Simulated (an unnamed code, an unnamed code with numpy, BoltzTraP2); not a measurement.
# Strain and the band edges of CsKF2 (invented, CuAu-ordered zincblende type)

Aim: how do the band edges of CsKF2 (invented, CuAu-ordered zincblende type) move and split under small strains? The cell was relaxed beforehand at this level; its volume lies 3.3 % under that of the starting entry.

Method: DFT PBE, scalar-relativistic, plane waves, PAW, in the unnamed code.

Report form: the programs' logs are mostly left out.

## 1. The structure

It takes space group P-4m2 (No. 115, tetragonal). The conventional cell has a = 4.448 Å, b = 4.448 Å, c = 6.297 Å, α = 90.00°, β = 90.00°, γ = 90.00°. Nearest to K lie 4 F at 2.61 Å. Nearest to Cs lie 4 F at 2.85 Å. Nearest to F lie 2 K at 2.61 Å and 2 Cs at 2.85 Å. Farther neighbours and most contacts between anions are not listed.

## 2. Tighter thresholds

The runs that follow take small differences, which need a base closer to rest than an ordinary relaxation gives.

Contents of input.yaml:

```yaml
crystal:
  lattice:
    - [4.4476447792, 0.0, 0.0]
    - [0.0, 4.4476447792, 0.0]
    - [0.0, 0.0, 6.2966908614]
  atoms:
    - { symbol: K, position: [0.0, 0.0, 0.0] }
    - { symbol: Cs, position: [0.5, 0.5, 0.5] }
    - { symbol: F, position: [0.0, 0.5, 0.2180778821] }
    - { symbol: F, position: [0.5, 0.0, 0.7819221179] }
kpoints:
  mp_grid: { grid: [6, 6, 4] }
hamiltonian:
  xc: pbe
scf:
  occupations: { method: fixed }
output:
  forces: true
  stress: true
  eigenvalues: true
relax:
  adjacent_minimum: "off"
  f_tol: 0.001
  max_steps: 60
  cell: { stress_tol: 0.01 }
```

Command:

```
dft run input.yaml --threads 2 --pin off --max-ram 5120MiB --backend cpu --events-out ev --progress --plain --runs-dir out
```

Wall time 12 s (2 threads of Arm Neoverse V2, shared host); peak memory 0.37 GiB.

Little changed from the start: no atom moved by 0.005 Å and no cell edge by 0.1 %.

Numbers from this step:

| Item | Value |
| --- | --- |
| free energy | -8830.1283 eV |
| pressure | -6.16e-4 GPa |
| energy per atom | -2207.5321 eV |
| volume per atom | 31.12 Å³ |
| VBM k | -0.5, -0.5, 0 |
| CBM k | 0, 0, 0 |
| gap on the ground-state mesh | 4.545 eV |
| direct gap on the ground-state mesh | 4.788 eV |

## 3. Curvature at the band edges

The curvature is taken from levels at small steps around each extremum, in 13 directions and at two step lengths.

Contents of input.yaml:

```yaml
crystal:
  lattice:
    - [4.4466862271, 0.0, 0.0]
    - [0.0, 4.4466862271, 0.0]
    - [0.0, 0.0, 6.2961968927]
  atoms:
    - { symbol: K, position: [0.0, 0.0, 0.0] }
    - { symbol: Cs, position: [0.5, 0.5, 0.5] }
    - { symbol: F, position: [0.0, 0.5, 0.2180786511] }
    - { symbol: F, position: [0.5, 0.0, 0.7819213489] }
kpoints:
  mp_grid: { grid: [6, 6, 4] }
hamiltonian:
  xc: pbe
scf:
  occupations: { method: gaussian, width: 0.01 }
  n_extra_bands: 10
output:
  eigenvalues: true
  eigenstates:
    kpoints:
      - [0.0, 0.0, 0.0]
      - [0.005661697, 0.0, 0.0]
      - [0.0, 0.005661697, 0.0]
      - [0.0, 0.0, 0.008016567]
      - [0.004003424, 0.004003424, 0.0]
      - [0.004003424, -0.004003424, 0.0]
      - [0.004003424, 0.0, 0.005668569]
      - [0.004003424, 0.0, -0.005668569]
      [... 98 more points cut here ...]
checkpoint:
  read: start.run
  write: ck
  compress: false
  write_wavefunctions: false
  write_every: 100000
```

The job ended after 17 s (2 threads; peak memory 0.43 GiB; 35 s of CPU time).

Numbers from this step:

- free energy: -8830.1285 eV
- gap: 4.545 eV
- direct gap on the ground-state mesh: 4.787 eV
- least direct gap at the extrema: 4.787 eV

Principal masses from central differences at 0.008 and 0.03 1/Å; none where several bands meet, where no mass tensor could be fitted or where the gap at the point is too small for a parabola. Band extrema:

```
      band  point    k1    k2  k3  valleys in the zone  degeneracy  E - E_VBM (eV)  direct gap there (eV)  m1 (m_e)  m2 (m_e)  m3 (m_e)  DOS mass of one valley (m_e)  conductivity mass (m_e)  non-parabolicity (1/eV)
conduction      Γ     0     0   0                    1           1           4.545                  4.787     0.543     0.543     0.611                         0.565                    0.564                        -
   valence      M  -0.5  -0.5   0                    1           1               0                  6.182         4      4.31      4.31                           4.2                      4.2                        -
```

The refined gap is 4.545 eV, within a few meV of the value on the ground-state mesh. Spin–orbit coupling is left out, and with these heavy atoms it can move the edges and change the masses.

## 4. Strained cell: uniform, +0.5 %

Uniform scaling of the cell gives the volume potentials and the stiffness against it.

The cell differs from the one that the last finished run ended in (a 4.447 → 4.469 Å, b 4.447 → 4.469 Å, c 6.296 → 6.328 Å).

Contents of input.yaml:

```yaml
crystal:
  lattice:
    - [4.4689196583, 0.0, 0.0]
    - [0.0, 4.4689196583, 0.0]
    - [0.0, 0.0, 6.3276778771]
  atoms:
    - { symbol: K, position: [0.0, 0.0, 0.0] }
    - { symbol: Cs, position: [0.5, 0.5, 0.5] }
    - { symbol: F, position: [0.0, 0.5, 0.2180786511] }
    - { symbol: F, position: [0.5, 0.0, 0.7819213489] }
kpoints:
  mp_grid: { grid: [4, 4, 4] }
hamiltonian:
  xc: pbe
scf:
  occupations: { method: gaussian, width: 0.01 }
  n_extra_bands: 7
output:
  forces: true
  stress: true
  eigenvalues: true
  eigenstates: { kpoints: [[0.0, 0.0, 0.0], [0.5, 0.5, 0.0]] }
  write_potential: true
  volumetric_format: npy
relax:
  adjacent_minimum: "off"
  f_tol: 0.002
  max_steps: 30
```

The job ended after 8.1 s (2 threads; peak memory 0.36 GiB; 16 s of CPU time).

No atom moved by 0.005 Å in the relaxation.

A gap read on the k-mesh alone can miss the band edges.

From the run's Fermi level; bands 1 to 16 are filled. Levels at the listed points:

```
 k1   k2  k3  band 14 (eV)  band 15 (eV)  band 16 (eV)  band 17 (eV)  band 18 (eV)  band 19 (eV)
  0    0   0        -2.738        -2.493        -2.493         2.259         4.537         4.683
0.5  0.5   0        -2.501        -2.501        -2.259         3.915         4.992         4.992
```

The pressure is -0.25 GPa.

## 5. Strained cell: uniform, -0.5 %

The same strain reversed: the difference of the two runs gives the linear term.

The cell differs from the one that the last finished run ended in (a 4.469 → 4.424 Å, b 4.469 → 4.424 Å, c 6.328 → 6.265 Å).

input.yaml: that of step 4 with these lines changed.

```diff
@@ -2,5 +2,5 @@
   lattice:
-    - [4.4689196583, 0.0, 0.0]
-    - [0.0, 4.4689196583, 0.0]
-    - [0.0, 0.0, 6.3276778771]
+    - [4.424452796, 0.0, 0.0]
+    - [0.0, 4.424452796, 0.0]
+    - [0.0, 0.0, 6.2647159082]
   atoms:
```

The job ended after 8 s (2 threads; peak memory 0.35 GiB; 16 s of CPU time).

No atom moved by 0.005 Å in the relaxation.

From the run's Fermi level; bands 1 to 16 are filled. Levels at the listed points:

```
 k1   k2  k3  band 14 (eV)  band 15 (eV)  band 16 (eV)  band 17 (eV)  band 18 (eV)  band 19 (eV)
  0    0   0        -2.806        -2.538        -2.538         2.286         4.548           4.7
0.5  0.5   0        -2.547        -2.547        -2.286         3.901         5.026         5.026
```

The pressure is 0.27 GPa.

## 6. Strained cell: along x, +0.5 %

A stretch along x gives the potentials and stresses for that axis.

The cell differs from the one that the last finished run ended in (a 4.424 → 4.469 Å, b 4.424 → 4.447 Å, c 6.265 → 6.296 Å).

input.yaml: that of step 5 with these lines changed.

```diff
@@ -2,5 +2,5 @@
   lattice:
-    - [4.424452796, 0.0, 0.0]
-    - [0.0, 4.424452796, 0.0]
-    - [0.0, 0.0, 6.2647159082]
+    - [4.4689196583, 0.0, 0.0]
+    - [0.0, 4.4466862271, 0.0]
+    - [0.0, 0.0, 6.2961968927]
   atoms:
```

Run time: 15 s. Hardware: 2 threads; peak memory 0.37 GiB; 30 s of CPU time.

Hardly anything moved in the relaxation; the energy changed by under 0.2 meV an atom.

From the run's Fermi level; bands 1 to 16 are filled. Levels at the listed points:

```
 k1   k2  k3  band 14 (eV)  band 15 (eV)  band 16 (eV)  band 17 (eV)  band 18 (eV)  band 19 (eV)
  0    0   0         -2.76        -2.507        -2.507         2.268         4.545         4.692
0.5  0.5   0        -2.516        -2.515        -2.268         3.912         4.999         5.007
```

## 7. Strained cell: along x, -0.5 %

The cell differs from the one that the last finished run ended in (a 4.469 → 4.424 Å).

input.yaml: that of step 6 with these lines changed.

```diff
@@ -2,3 +2,3 @@
   lattice:
-    - [4.4689196583, 0.0, 0.0]
+    - [4.424452796, 0.0, 0.0]
     - [0.0, 4.4466862271, 0.0]
```

Wall time 18 s (2 threads); peak memory 0.38 GiB.

No atom moved by 0.005 Å in the relaxation.

From the run's Fermi level; bands 1 to 16 are filled. Levels at the listed points:

```
 k1   k2  k3  band 14 (eV)  band 15 (eV)  band 16 (eV)  band 17 (eV)  band 18 (eV)  band 19 (eV)
  0    0   0        -2.783        -2.523        -2.523         2.277          4.54         4.691
0.5  0.5   0        -2.533        -2.532        -2.277         3.905         5.011         5.019
```

## 8. Strained cell: along z, +0.5 %

A stretch along z gives the potentials and stresses for that axis.

The cell differs from the one that the last finished run ended in (a 4.424 → 4.447 Å, c 6.296 → 6.328 Å).

input.yaml: that of step 7 with these lines changed.

```diff
@@ -2,5 +2,5 @@
   lattice:
-    - [4.424452796, 0.0, 0.0]
+    - [4.4466862271, 0.0, 0.0]
     - [0.0, 4.4466862271, 0.0]
-    - [0.0, 0.0, 6.2961968927]
+    - [0.0, 0.0, 6.3276778771]
   atoms:
```

It took 7.9 s on 2 threads; peak memory 0.36 GiB.

From the run's Fermi level; bands 1 to 16 are filled. Levels at the listed points:

```
 k1   k2  k3  band 14 (eV)  band 15 (eV)  band 16 (eV)  band 17 (eV)  band 18 (eV)  band 19 (eV)
  0    0   0         -2.76        -2.509        -2.509         2.268         4.532         4.682
0.5  0.5   0        -2.518        -2.518        -2.268         3.909         5.004         5.004
```

## 9. Strained cell: along z, -0.5 %

The opposite sign, so that central differences cancel the even orders.

The cell differs from the one that the last finished run ended in (c 6.328 → 6.265 Å).

input.yaml: that of step 8 with these lines changed.

```diff
@@ -4,3 +4,3 @@
     - [0.0, 4.4466862271, 0.0]
-    - [0.0, 0.0, 6.3276778771]
+    - [0.0, 0.0, 6.2647159082]
   atoms:
```

It took 8.1 s on 2 threads; peak memory 0.35 GiB.

From the run's Fermi level; bands 1 to 16 are filled. Levels at the listed points:

```
 k1   k2  k3  band 14 (eV)  band 15 (eV)  band 16 (eV)  band 17 (eV)  band 18 (eV)  band 19 (eV)
  0    0   0        -2.783        -2.522        -2.522         2.277         4.553         4.701
0.5  0.5   0         -2.53         -2.53        -2.277         3.908         5.014         5.014
```

## 10. Deformation potentials

Levels of different cells share no zero. Differences between bands need none; single edges are taken against the potential at the nuclei and a deep semicore band.

This step: DFT PBE, scalar-relativistic, plane waves, PAW (unnamed code with numpy post-processing).

This step gave:

```yaml
modulus_for_uniform_scaling_voigt: 17.1 GPa
conduction_volume_potential: 1.121 eV, from the deepest semicore band
valence_volume_potential: 2.95 eV, from the deepest semicore band
longitudinal_constants: 23.5, 23.5, 18.2 GPa, along x, y and z of the run's Cartesian frame, ions relaxed
effective_acoustic_potentials: 1.09, 2.91 eV, electrons and holes, as the scattering model takes them: the volume part, with a shear part where a uniaxial potential or b and d were obtained; below cubic symmetry the r.m.s. over the strain directions that were run, each counted once
bulk_modulus: 17.1 GPa
volume_deformation_potential_of_the_gap: -1.828 eV, dE_gap/dlnV
pressure_coefficient_of_the_gap: 107.6 meV/GPa
```

Central differences at +-0.005; hydro per unit volume strain; mean over a degenerate set; potential at the nuclei: smooth potential under a Gaussian of 0.2 Å, mean over atoms; neither reference gives absolute potentials. Deformation, by row:

```
strain        band  point  kx (Å⁻¹)  ky (Å⁻¹)  kz (Å⁻¹)  dE/d(strain), from the electrostatic potential at the nuclei (eV)  the same from the deepest semicore band (eV)  lowest branch less the mean (eV)  highest branch less the mean (eV)
 hydro  conduction      Γ         0         0         0                                                             -0.934                                         1.121                                 -                                  -
 hydro     valence      M    -0.707    -0.707         0                                                              0.895                                          2.95                                 -                                  -
    xx  conduction      Γ         0         0         0                                                             -0.964                                         1.324                                 -                                  -
    xx     valence      M    -0.707    -0.707         0                                                              0.818                                         3.106                                 -                                  -
    zz  conduction      Γ         0         0         0                                                             -0.854                                         0.788                                 -                                  -
    zz     valence      M    -0.707    -0.707         0                                                              1.057                                         2.699                                 -                                  -
```

One per cent more volume, by uniform scaling, moves the gap of 4.54 eV by -18 meV.

## 11. Summary of results

- modulus for uniform scaling (Voigt): 17.1 GPa
- conduction volume potential: 1.121 eV, from the deepest semicore band
- valence volume potential: 2.95 eV, from the deepest semicore band
- longitudinal constants: 23.5, 23.5, 18.2 GPa, along x, y and z of the run's Cartesian frame, ions relaxed
- effective acoustic potentials: 1.09, 2.91 eV, electrons and holes, as the scattering model takes them: the volume part, with a shear part where a uniaxial potential or b and d were obtained; below cubic symmetry the r.m.s. over the strain directions that were run, each counted once
- bulk modulus: 17.1 GPa
- volume deformation potential of the gap: -1.828 eV, dE_gap/dlnV
- pressure coefficient of the gap: 107.6 meV/GPa

The gap changes by -1.83 eV per unit of uniform volume strain, and by 108 meV per GPa of hydrostatic pressure. Uniform shrinking of the cell opens the gap. Differences between bands need no reference. Shifts of a single edge depend on the reference, and neither one used here is absolute. Spin–orbit coupling is left out, which can shift and split bands of the heavier elements. The structure was built on a prototype and is not known to exist; its stability against other structures was not tested. Heavy hole masses rest on level differences of a few meV, which the changing plane-wave count disturbs at this cutoff; they can be off by a quarter.

[Launcher and loader lines and one remark on files are left out of these logs.]

[Logs are printed without paths, hosts, clocks, repeated set-up lines and the standing remarks that a program may print on its own settings, such as how far it seeks lower states.]

[Hosts, paths, dates, database ids (printed as entryN), source tags and the programs' standing remarks are cut or masked in the printed files.]
